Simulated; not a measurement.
# Tl2ReF6 (started from the K2PtCl6 type) (Fm-3m): how robust is the cRPA U?, part 2 of 2

What does U in Tl2ReF6 (started from the K2PtCl6 type) (Fm-3m) depend on besides the window?

Constrained RPA on LDA, plane waves, PAW.

So far. Step 3 (Changed: 2×2×2 mesh): On the Re t2g shell, screening brings the on-site interaction from 12.2 eV down to U = 4.25 eV. Step 5 (Changed: accuracy high): On the Re t2g shell, screening brings the on-site interaction from 12.1 eV down to U = 4.28 eV.

The structure was built from a prototype and need not be the compound's stable phase.

### 6. Changed: volume +3 %

The cell differs from the one that the last finished run ended in (a 5.869 → 5.927 Å, b 5.869 → 5.927 Å, c 5.869 → 5.927 Å).

The input, input.yaml:

```yaml
crystal:
  lattice:
    - [0.0, 4.1908458905, 4.1908458905]
    - [4.1908458905, 0.0, 4.1908458905]
    - [4.1908458905, 4.1908458905, 0.0]
  atoms:
    - { symbol: Tl, position: [0.25, 0.25, 0.25] }
    - { symbol: Tl, position: [0.75, 0.75, 0.75] }
    - { symbol: Re, position: [0.0, 0.0, 0.0] }
    - { symbol: F, position: [0.2335639563, 0.2335639563, 0.7664360437] }
    - { symbol: F, position: [0.7664360437, 0.7664360437, 0.2335639563] }
    - { symbol: F, position: [0.2335639563, 0.7664360437, 0.2335639563] }
    - { symbol: F, position: [0.7664360437, 0.2335639563, 0.7664360437] }
    - { symbol: F, position: [0.7664360437, 0.2335639563, 0.2335639563] }
    - { symbol: F, position: [0.2335639563, 0.7664360437, 0.7664360437] }
kpoints:
  mp_grid: { grid: [8, 8, 8] }
hamiltonian:
  xc: lda
scf:
  occupations: { method: gaussian, width: 0.08 }
  n_extra_bands: 19
  max_iter: 150
  lower_state_search: "off"
output:
  crpa:
    kmesh: [4, 4, 4]
    target_bands: [v2, c1]
    projections: [{ species: Re, l: d, shell: 5, orbitals: [dxz, dyz, dxy] }]
  local_orbitals:
    kmesh: [8, 8, 8]
    orbitals: [{ species: Re, l: d, shell: 5, orbitals: [dxz, dyz, dxy] }]
    window: { bands: [v2, c1] }
    seedname: lo
```

Command:

```console
$ dft run input.yaml --threads 4 --pin off --max-ram 14745MiB --backend cpu --events-out ev --progress --plain --runs-dir out
```

Numbers of over 12 decimals in the logs are rounded to 6 here.

What it wrote:

```text
[...]
Crystal: 9 atoms, lattice volume = 147.209 Å³
Basis set: ecut = 420 eV, 2891 PW (Γ)
Bands: 61, of which v1, the nominal top of the filled ones, is band 42 counted from 1 (41 counted from 0)
Symmetry: 48 space group operations
[...]
k-points: 29 of 512
[...]
k-point 28: bands = [... 38 lower, 3.9375, 3.9375, 7.4297, 7.4297, 7.5035, 9.0275, 9.2332, 11.0032, ... 15 higher]
[...]
χ-basis size per q: N_G = 524..544
[...]
Site 2, 5D, 3 of 5 d orbitals (Wannier functions 1, 2, 3; wannier90's mr 2, 3, 5):
      screened: U = 4.3290 eV, U' = 3.6189 eV, J = 0.3149 eV
      screened, to within: U = 1.5e-2 eV, U' = 1.5e-2 eV, J = 7.4e-4 eV
      bare: V = 12.1478 eV, V' = 11.1226 eV, J = 0.4420 eV
[...]
[key lines of the parts left out:]
SCF converged after 9 iterations
Free energy (F): -37662.515361 eV
Fermi energy:    7.402365 eV
```

The job ended after 1.8 min (4 threads of Arm Neoverse V1, shared host; peak memory 1.1 GiB).

This step gave:

```yaml
u: 4.329 eV
u_prime_inter_orbital: 3.619 eV
j: 0.3149 eV
bare_v: 12.15 eV
bare_j: 0.4420 eV
stated_bound_on_u: 0.01442 eV
u_over_bare_v: 0.3564
electrons_in_the_window: 3.000
head_of_the_constrained_inverse_dielectric_matrix: 0.3170
least_eigenvalue_of_the_projection_s_overlap: 0.7121
target_functions: 3
bands_in_the_sums: 86
r_m_s_miss_of_the_model_bands: 3.43e-5 eV
width_of_the_target_bands: 0.2325 eV
weight_of_the_projected_orbitals_in_the_window: 0.7499
```

On the Re t2g shell, screening brings the on-site interaction from 12.1 eV down to U = 4.33 eV.

### 7. Changed: PBEsol

This step: constrained RPA on PBEsol, plane waves, PAW.

Changes to input.yaml since step 6:

```diff
@@ -2,5 +2,5 @@
   lattice:
-    - [0.0, 4.1908458905, 4.1908458905]
-    - [4.1908458905, 0.0, 4.1908458905]
-    - [4.1908458905, 4.1908458905, 0.0]
+    - [0.0, 4.14975652, 4.14975652]
+    - [4.14975652, 0.0, 4.14975652]
+    - [4.14975652, 4.14975652, 0.0]
   atoms:
@@ -18,3 +18,3 @@
 hamiltonian:
-  xc: lda
+  xc: pbesol
 scf:
@@ -29,6 +29 @@
     projections: [{ species: Re, l: d, shell: 5, orbitals: [dxz, dyz, dxy] }]
-  local_orbitals:
-    kmesh: [8, 8, 8]
-    orbitals: [{ species: Re, l: d, shell: 5, orbitals: [dxz, dyz, dxy] }]
-    window: { bands: [v2, c1] }
-    seedname: lo
```

What it wrote:

```text
[...]
Crystal: 9 atoms, lattice volume = 142.922 Å³
Basis set: ecut = 420 eV, 2741 PW (Γ)
Bands: 61, of which v1, the nominal top of the filled ones, is band 42 counted from 1 (41 counted from 0)
Symmetry: 48 space group operations
[...]
k-points: 29 of 512
[...]
k-point 28: bands = [... 38 lower, 4.7026, 4.7026, 8.2235, 8.2235, 8.3014, 9.8198, 10.0511, 11.8518, ... 15 higher]
[...]
χ-basis size per q: N_G = 502..531
[...]
Site 2, 5D, 3 of 5 d orbitals (Wannier functions 1, 2, 3; wannier90's mr 2, 3, 5):
      screened: U = 4.3419 eV, U' = 3.6329 eV, J = 0.3158 eV
      screened, to within: U = 1.5e-2 eV, U' = 1.5e-2 eV, J = 7.5e-4 eV
      bare: V = 12.1595 eV, V' = 11.1352 eV, J = 0.4423 eV
[...]
[key lines of the parts left out:]
SCF converged after 9 iterations
Free energy (F): -38130.549308 eV
Fermi energy:    8.194691 eV
```

It took 1.7 min on 4 threads; peak memory 1.1 GiB; 6.5 min of CPU time.

This step gave:

- U: 4.342 eV
- U prime (inter-orbital): 3.633 eV
- J: 0.3158 eV
- bare V: 12.16 eV
- bare J: 0.4423 eV
- stated bound on U: 0.01429 eV
- U over bare V: 0.3571
- electrons in the window: 3.000
- head of the constrained inverse dielectric matrix: 0.3150
- least eigenvalue of the projection's overlap: 0.7082
- target functions: 3
- bands in the sums: 86
- width of the target bands: 0.2451 eV
- weight of the projected orbitals in the window: 0.7474

On the Re t2g shell, screening brings the on-site interaction from 12.2 eV down to U = 4.34 eV.

### 8. Side by side

Times are wall times on 4 threads of Arm Neoverse V1, shared host, good to a factor of about two.

```
          run  bare V (eV)  U (eV)  J (eV)  bound on U (eV)  width (eV)     time
target window        12.13   4.282   0.314           0.0141        0.25  1.7 min
   2×2×2 mesh        12.21   4.246   0.313           0.0136        0.25     17 s
accuracy high        12.13   4.282   0.314           0.0006        0.25  2.9 min
  volume +3 %        12.15   4.329   0.315           0.0144        0.23  1.8 min
       PBEsol        12.16   4.342   0.316           0.0143        0.25  1.7 min
```

### 9. Results

| Property | Result |
| --- | --- |
| target window | U 4.28 eV, J 0.31 eV |
| 2×2×2 mesh | U 4.25 eV, J 0.31 eV |
| accuracy high | U 4.28 eV, J 0.31 eV |
| volume +3 % | U 4.33 eV, J 0.31 eV |
| PBEsol | U 4.34 eV, J 0.32 eV |

2×2×2 mesh moves U by −0.04 eV at 0.16 times the time. Accuracy high moves U by +0.0004 eV (within the solver's bounds, for the mean over orbitals). Volume +3 % moves U by +0.05 eV. PBEsol moves U by +0.06 eV. The printed bound covers the solver alone, not the mesh, and no denser mesh than the base was run. The parent state is non-magnetic and the interaction static (zero frequency); U depends on the window and the orbitals, so it belongs to this model alone. Spin-orbit coupling, which is strong for atoms this heavy, is left out.

[Paths, hosts, dates, memory and timing lines, banners, echoed tables and standing remarks are left out of the program output.]

[Logs are printed without paths, hosts, clocks, repeated set-up lines and the standing remarks that a program may print on its own settings, such as how far it seeks lower states.]

[Runs of the session that timed out or met a known fault of the program may be left out.]

[Hosts, paths, dates, database ids (printed as entryN), source tags and the programs' standing remarks are cut or masked in the printed files.]
